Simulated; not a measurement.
# SrC2 (R-3m): from the cell to its phonons

Task: relax SrC2 (R-3m), then find its harmonic phonons.

Program: an electronic-structure code. Level of theory: DFT r2SCAN, scalar-relativistic, plane waves, PAW. Results are calculated unless marked as measured.

### Step 1. Set-up

Symmetry: R-3m, No. 166, trigonal system. Conventional cell: a = 5.035 Å, b = 5.035 Å, c = 6.920 Å, α = 90.00°, β = 90.00°, γ = 120.00°. Sr has 14 C at 2.83 to 3.41 Å nearest. Nearest to C lie 4 C at 1.27 to 3.09 Å and 7 Sr at 2.83 to 3.41 Å. Farther neighbours are not listed.

As a file:

```cif
data_structure
_symmetry_space_group_name_H-M 'R-3m:H'
_symmetry_Int_Tables_number 166
_cell_length_a 5.0347
_cell_length_b 5.0347
_cell_length_c 6.9200
_cell_angle_alpha 90.000
_cell_angle_beta 90.000
_cell_angle_gamma 120.000
_cell_volume 151.91
loop_
_atom_site_label
_atom_site_type_symbol
_atom_site_symmetry_multiplicity
_atom_site_Wyckoff_symbol
_atom_site_fract_x
_atom_site_fract_y
_atom_site_fract_z
_atom_site_occupancy
Sr1 Sr 3 a 0.00000 0.00000 0.00000 1
C1 C 6 c 0.33333 0.66667 0.25822 1
```

### Step 2. Rough relaxation

A rough relaxation comes first, because large forces or stress need no tight tolerances yet.

Contents of input.yaml:

```yaml
crystal:
  lattice:
    - [2.5173255999, 1.4533786128, 2.3066623887]
    - [-2.5173255999, 1.4533786128, 2.3066623887]
    - [0.0, -2.9067572255, 2.3066623887]
  atoms:
    - { symbol: Sr, position: [0.0, 0.0, 0.0] }
    - { symbol: C, position: [0.591558, 0.591558, 0.591558] }
    - { symbol: C, position: [0.408442, 0.408442, 0.408442] }
kpoints:
  mp_grid: { grid: [6, 6, 6] }
hamiltonian:
  xc: r2scan
scf:
  occupations: { method: gaussian, width: 0.1 }
output:
  forces: true
  stress: true
  eigenvalues: true
relax:
  adjacent_minimum: "off"
  f_tol: 0.05
  max_steps: 80
  cell: { stress_tol: 0.5 }
```

The run is started by

```
$ dft run input.yaml --threads 4 --pin off --max-ram 7168MiB --backend cpu --events-out ev --progress --plain --runs-dir out
```

Numbers of over 12 decimals in the logs are rounded to 6 here.

The program printed:

```text
The last accepted step is kept in <dir> (removed where the run ends without a failure and the disk answers)
Engine: dft, aarch64-unknown-linux-gnu
Pseudopotentials: kind: paw
Pseudopotential: Sr, paw, valence charge 10, recommended cutoff 500 eV (meta_gga), Sr.paw
Pseudopotential: C, paw, valence charge 4, recommended cutoff 500 eV (meta_gga), C.paw
Functional definition: r2SCAN
[...]
cell:  # Å, volume = 49.8582 Å³
    - [2.496394, 1.441294, 2.309508]
    - [-2.496394, 1.441294, 2.309508]
    - [0, -2.882587, 2.309508]
  atoms:
    - { symbol: Sr, position: [-1.4623177808834574e-19, -1.462317780883458e-19, -1.4623177809086115e-19] }
    - { symbol: C, position: [0.590624, 0.590624, 0.590624] }
    - { symbol: C, position: [0.409376, 0.409376, 0.409376] }
[key lines of the parts left out:]
SCF converged after 3 iterations
Free energy (F): -4058.451103 eV
Fermi energy:    7.505594 eV
P = ⅓ Tr σ = -0.0245 GPa (-0.245 kbar)
```

Wall time 5 s (4 threads of Arm Neoverse V1, shared host); peak memory 0.44 GiB.

The steps of the relaxation:

| step | energy less that of the first step (eV) | largest force component (eV/Å) | pressure (GPa) | volume (Å³) |
| --- | --- | --- | --- | --- |
| 1 | 0.0000 | 0.8068 | -1.71 | 50.64 |
| 2 | -0.0051 | 0.2058 | 0.54 | 49.20 |
| 3 | -0.0068 | 0.0188 | -0.02 | 49.86 |
| 4* | -0.0067 | 0.0187 | -0.02 | 49.86 |

Relaxation steps marked * repeat the geometry before them on a plane-wave basis chosen anew for their cell, so energy and pressure can jump there.

Forces are held to the 12 operations that the run works with; a distortion that breaks them can't arise in this run.

| conventional cell, symmetrised | before | after | change |
| --- | --- | --- | --- |
| a (Å) | 5.035 | 4.993 | -0.8 % |
| b (Å) | 5.035 | 4.993 | -0.8 % |
| c (Å) | 6.920 | 6.929 | +0.1 % |
| volume (Å³/atom) | 16.88 | 16.62 | -1.5 % |

Final coordinates:

```xyz
3
Lattice="2.4964 1.4413 2.3095 -2.4964 1.4413 2.3095 0.0000 -2.8826 2.3095" Properties=species:S:1:pos:R:3 pbc="T T T"
Sr    0.0000    0.0000    0.0000
C     0.0000    0.0000    4.0922
C     0.0000    0.0000    2.8364
```

This step gave:

```
pressure           : -0.02447 GPa
gap on the k-mesh  : 2.155 eV
volume per atom    : 16.62 Å³
direct gap on mesh : 2.898 eV
```

In this step the volume went from 16.88 to 16.62 Å³/atom.

### Step 3. Bringing the structure to rest

The cell and atoms are relaxed, since residual forces and stress would shift the frequencies.

Contents of input.yaml:

```yaml
crystal:
  lattice:
    - [2.4963937212, 1.4412935869, 2.3095080017]
    - [-2.4963937212, 1.4412935869, 2.3095080017]
    - [0.0, -2.8825871738, 2.3095080017]
  atoms:
    - { symbol: Sr, position: [0.0, 0.0, 0.0] }
    - { symbol: C, position: [0.5906243702, 0.5906243702, 0.5906243702] }
    - { symbol: C, position: [0.4093756298, 0.4093756298, 0.4093756298] }
kpoints:
  mp_grid: { grid: [9, 9, 9] }
hamiltonian:
  xc: r2scan
scf:
  occupations: { method: gaussian, width: 0.02 }
output:
  forces: true
  stress: true
  eigenvalues: true
relax:
  adjacent_minimum: "off"
  f_tol: 0.005
  max_steps: 80
  cell: { stress_tol: 0.05 }
```

The program printed:

```text
[...]
Crystal: 3 atoms, lattice volume = 49.858 Å³
Basis set: ecut = 500 eV, 1287 PW (Γ), exchange–correlation on 108×108×108 points (64 copies of the dense FFT grid, shifted against one another)
Bands: 13, of which v1, the nominal top of the filled ones, is band 9 counted from 1 (8 counted from 0)
Symmetry: 12 space group operations
[...]
k-points: 85 of 729
[...]
--- Relaxed structure (3 steps of the walk, 2 accepted, 1 SCFs on fresh bases) ---
[...]
cell:  # Å, volume = 49.8238 Å³
    - [2.496334, 1.441259, 2.308028]
    - [-2.496334, 1.441259, 2.308028]
    - [0, -2.882518, 2.308028]
  atoms:
    - { symbol: Sr, position: [0, 0, 0] }
    - { symbol: C, position: [0.590694, 0.590694, 0.590694] }
    - { symbol: C, position: [0.409306, 0.409306, 0.409306] }
[key lines of the parts left out:]
SCF converged after 4 iterations
Free energy (F): -4058.451252 eV
Fermi energy:    7.503377 eV
P = ⅓ Tr σ = 0.0073 GPa (0.073 kbar)
```

Elapsed: 10 s, on 4 threads; peak memory 0.47 GiB.

Little changed from the start: no atom moved by 0.005 Å and no cell edge by 0.1 %.

This step gave:

```
pressure           : 0.007340 GPa
gap on the k-mesh  : 2.162 eV
volume per atom    : 16.61 Å³
direct gap on mesh : 2.894 eV
```

In this step the volume went from 16.62 to 16.61 Å³/atom.

### Step 4. Relaxing to small forces for the phonons

Phonons need a cell at rest on their own settings, so the relaxation is repeated with tight tolerances on forces and stress on the k mesh and occupations of the first response run.

Contents of input.yaml:

```yaml
crystal:
  lattice:
    - [2.4963335759, 1.441258862, 2.3080283078]
    - [-2.4963335759, 1.441258862, 2.3080283078]
    - [0.0, -2.882517724, 2.3080283078]
  atoms:
    - { symbol: Sr, position: [0.0, 0.0, 0.0] }
    - { symbol: C, position: [0.5906941527, 0.5906941527, 0.5906941527] }
    - { symbol: C, position: [0.4093058473, 0.4093058473, 0.4093058473] }
kpoints:
  mp_grid: { grid: [9, 9, 9] }
hamiltonian:
  xc: r2scan
scf:
  occupations: { method: fixed }
output:
  forces: true
  stress: true
  eigenvalues: true
  write_density: true
  write_potential: true
  elf: true
  volumetric_format: npy
relax:
  adjacent_minimum: "off"
  f_tol: 0.001
  max_steps: 60
  cell: { stress_tol: 0.01 }
```

The program printed:

```text
[...]
Crystal: 3 atoms, lattice volume = 49.824 Å³
Basis set: ecut = 500 eV, 1287 PW (Γ), exchange–correlation on 108×108×108 points (64 copies of the dense FFT grid, shifted against one another)
Bands: 13, of which v1, the nominal top of the filled ones, is band 9 counted from 1 (8 counted from 0)
Symmetry: 12 space group operations
[...]
k-points: 85 of 729
[...]
--- Relaxed structure (2 steps of the walk, 2 accepted, 1 SCFs on fresh bases) ---
[...]
cell:  # Å, volume = 49.8319 Å³
    - [2.496563, 1.441391, 2.307980]
    - [-2.496563, 1.441391, 2.307980]
    - [0, -2.882782, 2.307980]
  atoms:
    - { symbol: Sr, position: [0, 0, 0] }
    - { symbol: C, position: [0.590698, 0.590698, 0.590698] }
    - { symbol: C, position: [0.409302, 0.409302, 0.409302] }
[key lines of the parts left out:]
SCF converged after 7 iterations
Free energy (F): -4058.451252 eV
Fermi energy:    6.420403 eV
P = ⅓ Tr σ = -0.0027 GPa (-0.027 kbar)
```

It took 8.1 s on 4 threads; peak memory 0.47 GiB; 31 s of CPU time.

Little changed from the start: no atom moved by 0.005 Å and no cell edge by 0.1 %.

Numbers from this step:

- pressure: -0.002696 GPa

Electrostatic potential energy in the ac plane of the conventional cell at fractional y = 0.000, with atoms of Sr and C within 0.2 Å of it. With pseudopotentials it is smooth inside the atoms' cores, unlike the true potential.

Ten even steps from '0' (-85 eV) to '9' (11 eV), each cell a mean:
```
01689999999830
35899999999873
88999999999988
99999999999999
99999999999999
89999999999999
47999999999985
15999999999972
36999999999984
58999999999986
15999999999973
25999999999973
68999999999997
99999999999999
99999999999999
99999999999999
67899999999986
03799999999851
00689999999820
```
Columns run along a (5.0 Å; values clipped at the 3rd and 97th percentile), rows up along c (6.9 Å), edges of the conventional cell, whose origin can differ from the input's. Atoms in or near the plane, at fractional coordinates: Sr at (0.00, 0.00), C at (0.00, 0.59), C at (0.00, 0.41).

Valence density in the ac plane of the conventional cell at fractional y = 0.000, with atoms of Sr and C within 0.2 Å of it. It is the smooth field of the valence electrons, not physical close to the nuclei.

Values in e/Å³, 19 rows by 14 columns, each cell a mean:
```
2.2 2.4 1.1 0.3 0.1 0.1 0.1 0.1 0.1 0.1 0.1 0.6 1.9 2.5
2.1 1.5 0.5 0.1 0.1 0.1 0.1 0.1 0.1 0.1 0.1 0.3 1.0 1.9
0.7 0.4 0.2 0.1 0.0 0.1 0.1 0.1 0.1 0.1 0.0 0.1 0.3 0.6
0.2 0.1 0.1 0.0 0.0 0.1 0.1 0.1 0.1 0.1 0.0 0.1 0.1 0.2
0.3 0.2 0.1 0.1 0.1 0.1 0.1 0.1 0.1 0.1 0.1 0.1 0.2 0.3
0.9 0.6 0.3 0.1 0.1 0.1 0.1 0.1 0.1 0.1 0.1 0.2 0.4 0.8
1.7 1.1 0.4 0.2 0.1 0.1 0.1 0.1 0.1 0.1 0.1 0.3 0.7 1.5
1.7 1.3 0.5 0.2 0.1 0.1 0.1 0.1 0.1 0.1 0.1 0.3 0.9 1.6
2.4 1.4 0.6 0.2 0.1 0.0 0.0 0.0 0.0 0.1 0.1 0.3 1.0 2.0
2.6 1.5 0.6 0.2 0.1 0.0 0.0 0.0 0.0 0.1 0.1 0.3 1.0 2.1
2.0 1.3 0.6 0.2 0.1 0.0 0.0 0.0 0.0 0.1 0.1 0.3 0.9 1.8
1.8 1.2 0.5 0.2 0.1 0.1 0.1 0.1 0.1 0.1 0.1 0.3 0.9 1.6
1.4 0.9 0.4 0.1 0.1 0.1 0.1 0.1 0.1 0.1 0.1 0.2 0.6 1.2
0.5 0.4 0.2 0.1 0.1 0.1 0.1 0.1 0.1 0.1 0.1 0.1 0.3 0.5
0.2 0.2 0.1 0.1 0.1 0.1 0.1 0.1 0.1 0.1 0.0 0.1 0.1 0.2
0.3 0.2 0.1 0.0 0.0 0.1 0.1 0.1 0.1 0.1 0.0 0.1 0.1 0.3
1.2 0.8 0.3 0.1 0.1 0.1 0.1 0.1 0.1 0.1 0.1 0.2 0.5 1.1
2.5 2.0 0.8 0.2 0.1 0.1 0.1 0.1 0.1 0.1 0.1 0.4 1.5 2.4
1.7 2.5 1.3 0.3 0.1 0.1 0.1 0.1 0.1 0.1 0.1 0.7 2.1 2.2
```
Columns run along a (5.0 Å), rows up along c (6.9 Å), edges of the conventional cell, whose origin can differ from the input's. Atoms in or near the plane, at fractional coordinates: Sr at (0.00, 0.00), C at (0.00, 0.59), C at (0.00, 0.41).

ELF in the ac plane of the conventional cell at fractional y = 0.000, with atoms of Sr and C within 0.2 Å of it. It is the smooth field of the valence electrons, not physical close to the nuclei.

Values, 19 rows by 14 columns, each cell a mean:
```
0.40 0.75 0.80 0.34 0.05 0.07 0.10 0.11 0.09 0.05 0.13 0.63 0.83 0.55
0.81 0.82 0.62 0.17 0.04 0.10 0.14 0.15 0.13 0.07 0.06 0.41 0.77 0.83
0.58 0.46 0.21 0.04 0.05 0.13 0.18 0.19 0.16 0.09 0.03 0.11 0.36 0.55
0.20 0.16 0.09 0.04 0.06 0.11 0.15 0.16 0.14 0.08 0.04 0.06 0.12 0.19
0.73 0.67 0.46 0.15 0.05 0.07 0.10 0.10 0.09 0.06 0.08 0.31 0.60 0.71
0.94 0.92 0.77 0.33 0.07 0.05 0.07 0.08 0.06 0.05 0.15 0.59 0.88 0.94
0.72 0.81 0.78 0.45 0.09 0.04 0.06 0.06 0.05 0.05 0.24 0.67 0.83 0.76
0.21 0.54 0.69 0.48 0.13 0.03 0.03 0.04 0.03 0.06 0.30 0.64 0.66 0.34
0.60 0.71 0.70 0.51 0.18 0.03 0.02 0.02 0.02 0.08 0.36 0.64 0.73 0.64
0.83 0.82 0.73 0.52 0.20 0.03 0.01 0.01 0.02 0.09 0.38 0.65 0.79 0.83
0.32 0.58 0.68 0.50 0.16 0.03 0.02 0.02 0.02 0.07 0.33 0.63 0.67 0.42
0.40 0.65 0.73 0.47 0.11 0.04 0.04 0.05 0.04 0.05 0.28 0.66 0.73 0.50
0.89 0.89 0.80 0.41 0.08 0.05 0.06 0.07 0.05 0.05 0.20 0.65 0.87 0.89
0.93 0.89 0.68 0.25 0.06 0.06 0.08 0.09 0.07 0.05 0.12 0.49 0.83 0.91
0.43 0.38 0.24 0.08 0.05 0.09 0.12 0.13 0.11 0.07 0.05 0.15 0.33 0.42
0.29 0.20 0.08 0.03 0.06 0.13 0.17 0.18 0.15 0.09 0.03 0.05 0.14 0.26
0.77 0.69 0.40 0.09 0.05 0.12 0.17 0.17 0.15 0.08 0.04 0.23 0.59 0.76
0.68 0.82 0.73 0.25 0.05 0.09 0.12 0.13 0.11 0.06 0.09 0.54 0.83 0.75
0.18 0.67 0.81 0.38 0.05 0.07 0.09 0.09 0.08 0.05 0.15 0.67 0.82 0.38
```
Columns run along a (5.0 Å), rows up along c (6.9 Å), edges of the conventional cell, whose origin can differ from the input's. Atoms in or near the plane, at fractional coordinates: Sr at (0.00, 0.00), C at (0.00, 0.59), C at (0.00, 0.41).

The largest force component left is 0.93 meV/Å and the pressure is -0.003 GPa, within the tolerances set. The cell now holds 16.61 Å³/atom.

(Part 1 of 3 ends here.)

[Logs are printed without paths, hosts, clocks, repeated set-up lines and the standing remarks that a program may print on its own settings, such as how far it seeks lower states.]

[Hosts, paths, dates, database ids (printed as entryN), source tags and the programs' standing remarks are cut or masked in the printed files.]
